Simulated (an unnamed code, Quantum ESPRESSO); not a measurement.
# Ballistic transmission: 2 layers of hexagonal BN between Cu(111) leads, 2.3 Å off each face, part 2 of 3

Aim: the zero-bias transmission with pwcond for this junction: 2 layers of hexagonal BN between Cu(111) leads, 2.3 Å off each face.

Quantum ESPRESSO 7.5; plane-wave DFT, PBE, GBRV ultrasoft pseudopotentials; cross-check by the unnamed code with PAW datasets.

So far. Step 2 (SCF with pw.x): The run needed 29 iterations to bring the estimated error under 1e-07 Ry; the largest force on any atom, held or free, is 1.16 eV/Å.

### Step 3. The open system

Level of this step: transmission by pwcond, lead and junction from one cell; plane-wave DFT, PBE, GBRV ultrasoft pseudopotentials (Quantum ESPRESSO).

prefixt takes both regions from one run: the lead from 0 to bdl, the scattering region from bdl to bds (units of alat). ikind = 1 puts the same lead on both sides. The program's T_tot counts both spins in a run without spin; the tables below give T per spin.

Input file cond.in:

```
&inputcond
  outdir = './out'
  prefixt = 'scf'
  tran_file = 'cond.dat'
  bdl = 2.4494897430
  bds = 12.0624276517
  ikind = 1
  ewind = 4.0
  epsproj = 1e-05
  nz1 = 7
  energy0 = 0.4
  denergy = -0.4
/
19
  0.00000000 0.00000000 0.00694444
  0.00000000 0.08333333 0.04166667
  0.00000000 0.16666667 0.04166667
  0.00000000 0.25000000 0.04166667
  0.00000000 0.33333333 0.04166667
  0.00000000 0.41666667 0.04166667
  0.00000000 0.50000000 0.02083333
  0.08333333 0.16666667 0.04166667
  0.08333333 0.25000000 0.08333333
  0.08333333 0.33333333 0.08333333
  0.08333333 0.41666667 0.08333333
  0.08333333 0.50000000 0.08333333
  0.16666667 0.33333333 0.04166667
  0.16666667 0.41666667 0.08333333
  0.16666667 0.50000000 0.08333333
  0.16666667 0.58333333 0.04166667
  0.25000000 0.50000000 0.04166667
  0.25000000 0.58333333 0.08333333
  0.33333333 0.66666667 0.01388889
3
```

Launch:

```console
OMP_NUM_THREADS=1 mpirun -n 4 pwcond.x -in cond.in > cond.out
```

The log of the run:

```text
[banner, memory and clock lines left out]
Program PWCOND v.7.5 starts

          URL

     ./out/scf.save/

     IMPORTANT: XC functional enforced from input :
     Exchange-correlation= PBE
                           (   1   4   3   4   0   0   0)
     Any further DFT definition will be discarded
     Please, verify this is what you really want

     Check: negative core charge=   -0.000001
     Reading collected, re-writing distributed wavefunctions

===== INPUT FILE containing all the regions =====

     GEOMETRY:

     lattice parameter (alat)  =       4.8639  a.u.
     the volume                =    1202.0461 (a.u.)^3
     the cross section         =      20.4881 (a.u.)^2
     l of the unit cell        =      12.0624 (alat)
     number of atoms/cell      =           16
     number of atomic types    =            3

     crystal axes: (cart. coord. in units of alat)
               a(1) = (  1.0000  0.0000  0.0000 )
               a(2) = (  0.5000  0.8660  0.0000 )
               a(3) = (  0.0000  0.0000 12.0624 )

   Cartesian axes

     site n.     atom                  positions (alat units)
          1        Cu     tau(  1)=(  0.0000  0.0000 12.0624  )
          2        Cu     tau(  2)=(  0.5000  0.2887  0.8165  )
          3        Cu     tau(  3)=(  1.0000  0.5774  1.6330  )
          4        Cu     tau(  4)=(  0.0000  0.0000  2.4495  )
          5        Cu     tau(  5)=(  0.5000  0.2887  3.2660  )
          6        Cu     tau(  6)=(  1.0000  0.5774  4.0825  )
          7        B      tau(  7)=(  1.0000  0.5774  4.9761  )
          8        N      tau(  8)=(  0.0000  0.0000  4.9761  )
          9        B      tau(  9)=(  0.0000  0.0000  6.2699  )
         10        N      tau( 10)=(  1.0000  0.5774  6.2699  )
         11        Cu     tau( 11)=(  0.0000  0.0000  7.1634  )
         12        Cu     tau( 12)=(  0.5000  0.2887  7.9799  )
         13        Cu     tau( 13)=(  1.0000  0.5774  8.7964  )
         14        Cu     tau( 14)=(  0.0000  0.0000  9.6129  )
         15        Cu     tau( 15)=(  0.5000  0.2887 10.4294  )
         16        Cu     tau( 16)=(  1.0000  0.5774 11.2459  )

     nr1s                      =           20
     nr2s                      =           20
     nr3s                      =          240
     nr1sx                     =           20
     nr2sx                     =           20
     nr3sx                     =          240
     nr1                       =           24
     nr2                       =           24
     nr3                       =          270
     nr1x                      =           24
     nr2x                      =           24
     nr3x                      =          270

 _______________________________
  Radii of nonlocal spheres:

     type       ibeta     ang. mom.          radius (alat units)
       Cu         1         0                    0.3212
       Cu         2         0                    0.3212
       Cu         3         1                    0.3212
       Cu         4         1                    0.3212
       Cu         5         2                    0.3212
       Cu         6         2                    0.3212
       B          1         0                    0.2572
       B          2         0                    0.2572
       B          3         1                    0.2572
       B          4         1                    0.2572
       N          1         0                    0.2485
       N          2         0                    0.2485
       N          3         1                    0.2485
       N          4         1                    0.2485
----- General information -----

--- T calc. with identical leads (ikind=1) ---

     nrx                       =           20
     nry                       =           20
     nz1                       =            7

     energy0               =         4.0E-01
     denergy               =        -4.0E-01
     nenergy               =          3
     ecut2d                =         4.0E+01
     ewind                 =         4.0E+00
     epsproj               =         1.0E-05

     number of k_|| points=   19
                       cryst. coord.
        k(    1) = (   0.0000000   0.0000000), wk =   0.0069444
        k(    2) = (   0.0000000   0.0833333), wk =   0.0416667
        k(    3) = (   0.0000000   0.1666667), wk =   0.0416667
        k(    4) = (   0.0000000   0.2500000), wk =   0.0416667
        k(    5) = (   0.0000000   0.3333333), wk =   0.0416667
        k(    6) = (   0.0000000   0.4166667), wk =   0.0416667
        k(    7) = (   0.0000000   0.5000000), wk =   0.0208333
        k(    8) = (   0.0833333   0.1666667), wk =   0.0416667
        k(    9) = (   0.0833333   0.2500000), wk =   0.0833333
        k(   10) = (   0.0833333   0.3333333), wk =   0.0833333
        k(   11) = (   0.0833333   0.4166667), wk =   0.0833333
        k(   12) = (   0.0833333   0.5000000), wk =   0.0833333
        k(   13) = (   0.1666667   0.3333333), wk =   0.0416667
        k(   14) = (   0.1666667   0.4166667), wk =   0.0833333
        k(   15) = (   0.1666667   0.5000000), wk =   0.0833333
        k(   16) = (   0.1666667   0.5833333), wk =   0.0416667
        k(   17) = (   0.2500000   0.5000000), wk =   0.0416667
        k(   18) = (   0.2500000   0.5833333), wk =   0.0833333
        k(   19) = (   0.3333333   0.6666667), wk =   0.0138889
----- Information about left/right lead -----

     nocros                   =           18
     noins                    =           36
     norb                     =           72
     norbf                    =          212
     nrz                      =           49

      iorb      type   ibeta   ang. mom.   m       position (alat)
        1        1       1        0        1   taunew(   1)=(  0.0000  0.0000  0.0000)
        2        1       2        0        1   taunew(   2)=(  0.0000  0.0000  0.0000)
        3        1       3        1        1   taunew(   3)=(  0.0000  0.0000  0.0000)
        4        1       3        1        2   taunew(   4)=(  0.0000  0.0000  0.0000)
        5        1       3        1        3   taunew(   5)=(  0.0000  0.0000  0.0000)
        6        1       4        1        1   taunew(   6)=(  0.0000  0.0000  0.0000)
        7        1       4        1        2   taunew(   7)=(  0.0000  0.0000  0.0000)
        8        1       4        1        3   taunew(   8)=(  0.0000  0.0000  0.0000)
        9        1       5        2        1   taunew(   9)=(  0.0000  0.0000  0.0000)
       10        1       5        2        2   taunew(  10)=(  0.0000  0.0000  0.0000)
       11        1       5        2        3   taunew(  11)=(  0.0000  0.0000  0.0000)
[...]
148        1       4        1        3   taunew( 148)=(  0.0000  0.0000  7.1634)
      149        1       5        2        1   taunew( 149)=(  0.0000  0.0000  7.1634)
      150        1       5        2        2   taunew( 150)=(  0.0000  0.0000  7.1634)
      151        1       5        2        3   taunew( 151)=(  0.0000  0.0000  7.1634)
      152        1       5        2        4   taunew( 152)=(  0.0000  0.0000  7.1634)
      153        1       5        2        5   taunew( 153)=(  0.0000  0.0000  7.1634)
      154        1       6        2        1   taunew( 154)=(  0.0000  0.0000  7.1634)
      155        1       6        2        2   taunew( 155)=(  0.0000  0.0000  7.1634)
      156        1       6        2        3   taunew( 156)=(  0.0000  0.0000  7.1634)
      157        1       6        2        4   taunew( 157)=(  0.0000  0.0000  7.1634)
      158        1       6        2        5   taunew( 158)=(  0.0000  0.0000  7.1634)
      159        1       1        0        1   taunew( 159)=(  0.5000  0.2887  7.9799)
      160        1       2        0        1   taunew( 160)=(  0.5000  0.2887  7.9799)
      161        1       3        1        1   taunew( 161)=(  0.5000  0.2887  7.9799)
      162        1       3        1        2   taunew( 162)=(  0.5000  0.2887  7.9799)
      163        1       3        1        3   taunew( 163)=(  0.5000  0.2887  7.9799)
      164        1       4        1        1   taunew( 164)=(  0.5000  0.2887  7.9799)
      165        1       4        1        2   taunew( 165)=(  0.5000  0.2887  7.9799)
      166        1       4        1        3   taunew( 166)=(  0.5000  0.2887  7.9799)
      167        1       5        2        1   taunew( 167)=(  0.5000  0.2887  7.9799)
      168        1       5        2        2   taunew( 168)=(  0.5000  0.2887  7.9799)
      169        1       5        2        3   taunew( 169)=(  0.5000  0.2887  7.9799)
      170        1       5        2        4   taunew( 170)=(  0.5000  0.2887  7.9799)
      171        1       5        2        5   taunew( 171)=(  0.5000  0.2887  7.9799)
      172        1       6        2        1   taunew( 172)=(  0.5000  0.2887  7.9799)
      173        1       6        2        2   taunew( 173)=(  0.5000  0.2887  7.9799)
      174        1       6        2        3   taunew( 174)=(  0.5000  0.2887  7.9799)
      175        1       6        2        4   taunew( 175)=(  0.5000  0.2887  7.9799)
      176        1       6        2        5   taunew( 176)=(  0.5000  0.2887  7.9799)
      177        1       1        0        1   taunew( 177)=(  1.0000  0.5774  8.7964)
      178        1       2        0        1   taunew( 178)=(  1.0000  0.5774  8.7964)
      179        1       3        1        1   taunew( 179)=(  1.0000  0.5774  8.7964)
      180        1       3        1        2   taunew( 180)=(  1.0000  0.5774  8.7964)
      181        1       3        1        3   taunew( 181)=(  1.0000  0.5774  8.7964)
      182        1       4        1        1   taunew( 182)=(  1.0000  0.5774  8.7964)
      183        1       4        1        2   taunew( 183)=(  1.0000  0.5774  8.7964)
      184        1       4        1        3   taunew( 184)=(  1.0000  0.5774  8.7964)
      185        1       5        2        1   taunew( 185)=(  1.0000  0.5774  8.7964)
      186        1       5        2        2   taunew( 186)=(  1.0000  0.5774  8.7964)
      187        1       5        2        3   taunew( 187)=(  1.0000  0.5774  8.7964)
      188        1       5        2        4   taunew( 188)=(  1.0000  0.5774  8.7964)
      189        1       5        2        5   taunew( 189)=(  1.0000  0.5774  8.7964)
      190        1       6        2        1   taunew( 190)=(  1.0000  0.5774  8.7964)
      191        1       6        2        2   taunew( 191)=(  1.0000  0.5774  8.7964)
      192        1       6        2        3   taunew( 192)=(  1.0000  0.5774  8.7964)
      193        1       6        2        4   taunew( 193)=(  1.0000  0.5774  8.7964)
      194        1       6        2        5   taunew( 194)=(  1.0000  0.5774  8.7964)
      195        1       1        0        1   taunew( 195)=(  0.0000  0.0000  9.6129)
      196        1       2        0        1   taunew( 196)=(  0.0000  0.0000  9.6129)
      197        1       3        1        1   taunew( 197)=(  0.0000  0.0000  9.6129)
      198        1       3        1        2   taunew( 198)=(  0.0000  0.0000  9.6129)
      199        1       3        1        3   taunew( 199)=(  0.0000  0.0000  9.6129)
      200        1       4        1        1   taunew( 200)=(  0.0000  0.0000  9.6129)
      201        1       4        1        2   taunew( 201)=(  0.0000  0.0000  9.6129)
      202        1       4        1        3   taunew( 202)=(  0.0000  0.0000  9.6129)
      203        1       5        2        1   taunew( 203)=(  0.0000  0.0000  9.6129)
      204        1       5        2        2   taunew( 204)=(  0.0000  0.0000  9.6129)
      205        1       5        2        3   taunew( 205)=(  0.0000  0.0000  9.6129)
      206        1       5        2        4   taunew( 206)=(  0.0000  0.0000  9.6129)
      207        1       5        2        5   taunew( 207)=(  0.0000  0.0000  9.6129)
      208        1       6        2        1   taunew( 208)=(  0.0000  0.0000  9.6129)
      209        1       6        2        2   taunew( 209)=(  0.0000  0.0000  9.6129)
      210        1       6        2        3   taunew( 210)=(  0.0000  0.0000  9.6129)
      211        1       6        2        4   taunew( 211)=(  0.0000  0.0000  9.6129)
      212        1       6        2        5   taunew( 212)=(  0.0000  0.0000  9.6129)
 ngper, shell number =           61           9
 ngper, n2d =           61          56
---  E-Ef =    0.4000000  k =    0.0000000   0.0000000
---  ie =          1  ik =          1
 Nchannels of the left tip =            0
 Right moving states:
   k1(2pi/a)   k2(2pi/a)   E-Ef (eV)
 Left moving states:
   k1(2pi/a)   k2(2pi/a)   E-Ef (eV)

 to transmit
          E-Ef(ev), T =    0.4000000   0.0000000
---  E-Ef =    0.0000000  k =    0.0000000   0.0000000
---  ie =          2  ik =          1
 Nchannels of the left tip =            0
 Right moving states:
   k1(2pi/a)   k2(2pi/a)   E-Ef (eV)
 Left moving states:
   k1(2pi/a)   k2(2pi/a)   E-Ef (eV)

 to transmit
          E-Ef(ev), T =    0.0000000   0.0000000
---  E-Ef =   -0.4000000  k =    0.0000000   0.0000000
---  ie =          3  ik =          1
 Nchannels of the left tip =            0
 Right moving states:
   k1(2pi/a)   k2(2pi/a)   E-Ef (eV)
 Left moving states:
   k1(2pi/a)   k2(2pi/a)   E-Ef (eV)

 to transmit
          E-Ef(ev), T =   -0.4000000   0.0000000
 ngper, shell number =           61          35
 ngper, n2d =           61          59
[... further energies and points left out ...]
---  E-Ef =    0.4000000  k =    0.3333333   0.6666667
---  ie =          1  ik =         19
 Nchannels of the left tip =            0
 Right moving states:
   k1(2pi/a)   k2(2pi/a)   E-Ef (eV)
 Left moving states:
   k1(2pi/a)   k2(2pi/a)   E-Ef (eV)

 to transmit
          E-Ef(ev), T =    0.4000000   0.0000000
---  E-Ef =    0.0000000  k =    0.3333333   0.6666667
---  ie =          2  ik =         19
 Nchannels of the left tip =            0
 Right moving states:
   k1(2pi/a)   k2(2pi/a)   E-Ef (eV)
 Left moving states:
   k1(2pi/a)   k2(2pi/a)   E-Ef (eV)

 to transmit
          E-Ef(ev), T =    0.0000000   0.0000000
---  E-Ef =   -0.4000000  k =    0.3333333   0.6666667
---  ie =          3  ik =         19
 Nchannels of the left tip =            0
 Right moving states:
   k1(2pi/a)   k2(2pi/a)   E-Ef (eV)
 Left moving states:
   k1(2pi/a)   k2(2pi/a)   E-Ef (eV)

 to transmit
          E-Ef(ev), T =   -0.4000000   0.0000000
   T_tot     0.40000      0.51609E-01
   T_tot     0.00000      0.26649E-01
   T_tot    -0.40000      0.27115E-01

Note: The following floating-point exceptions are signalling: IEEE_UNDERFLOW_FLAG
Note: The following floating-point exceptions are signalling: IEEE_UNDERFLOW_FLAG
Note: The following floating-point exceptions are signalling: IEEE_UNDERFLOW_FLAG
Note: The following floating-point exceptions are signalling: IEEE_UNDERFLOW_FLAG
```

This step gave:

* lead channels at the Fermi level, one spin: 0.8125
* transmission at the Fermi level, one spin: 0.01332
* conductance: 0.01332 G₀

Per spin; mean over the k mesh across the current. Open channels, zone mean against energy, zero at the Fermi level:

| energy (eV) | open channels, zone mean |
| --- | --- |
| -0.400 | 0.729 |
| 0.000 | 0.812 |
| 0.400 | 0.812 |

Per spin; mean over the k mesh across the current. Table of transmission, zone mean by energy, zero at the Fermi level:

```
energy (eV)  transmission, zone mean
     -0.400                   0.0136
      0.000                   0.0133
      0.400                   0.0258
```

At 0.000 eV; k in fractions of b1, b2. Transmission by k point:

| k1 | k2 | weight | t | channels |
| --- | --- | --- | --- | --- |
| 0 | 0 | 0.006944 | 0 | 0 |
| 0 | 0.08333 | 0.04167 | 0 | 0 |
| 0 | 0.1667 | 0.04167 | 0.04085 | 1 |
| 0 | 0.25 | 0.04167 | 0.02336 | 1 |
| 0 | 0.3333 | 0.04167 | 0.007421 | 1 |
| 0 | 0.4167 | 0.04167 | 0.02313 | 1 |
| 0 | 0.5 | 0.02083 | 0.004551 | 1 |
| 0.08333 | 0.1667 | 0.04167 | 0.04095 | 1 |
| 0.08333 | 0.25 | 0.08333 | 0.02889 | 1 |
| 0.08333 | 0.3333 | 0.08333 | 0.01317 | 1 |
| 0.08333 | 0.4167 | 0.08333 | 0.00544 | 1 |
| 0.08333 | 0.5 | 0.08333 | 0.02033 | 1 |
| 0.1667 | 0.3333 | 0.04167 | 0.01413 | 1 |
| 0.1667 | 0.4167 | 0.08333 | 0.003206 | 1 |
| 0.1667 | 0.5 | 0.08333 | 0.01219 | 1 |
| 0.1667 | 0.5833 | 0.04167 | 0 | 0 |
| 0.25 | 0.5 | 0.04167 | 0.001221 | 1 |
| 0.25 | 0.5833 | 0.08333 | 0 | 0 |
| 0.3333 | 0.6667 | 0.01389 | 0 | 0 |

At no point does T exceed the number of channels.

[end of part 2 of 3]

[Logs are printed without paths, hosts, clocks, repeated set-up lines and the standing remarks that a program may print on its own settings, such as how far it seeks lower states.]

[Hosts, paths, dates, database ids (printed as entryN), source tags and the programs' standing remarks are cut or masked in the printed files.]

[Maps of the electrostatic potential energy from the unnamed code leave out the sawtooth potential of an applied field or a dipole correction, so their vacuum need not be flat; planar profiles and work functions include it.]
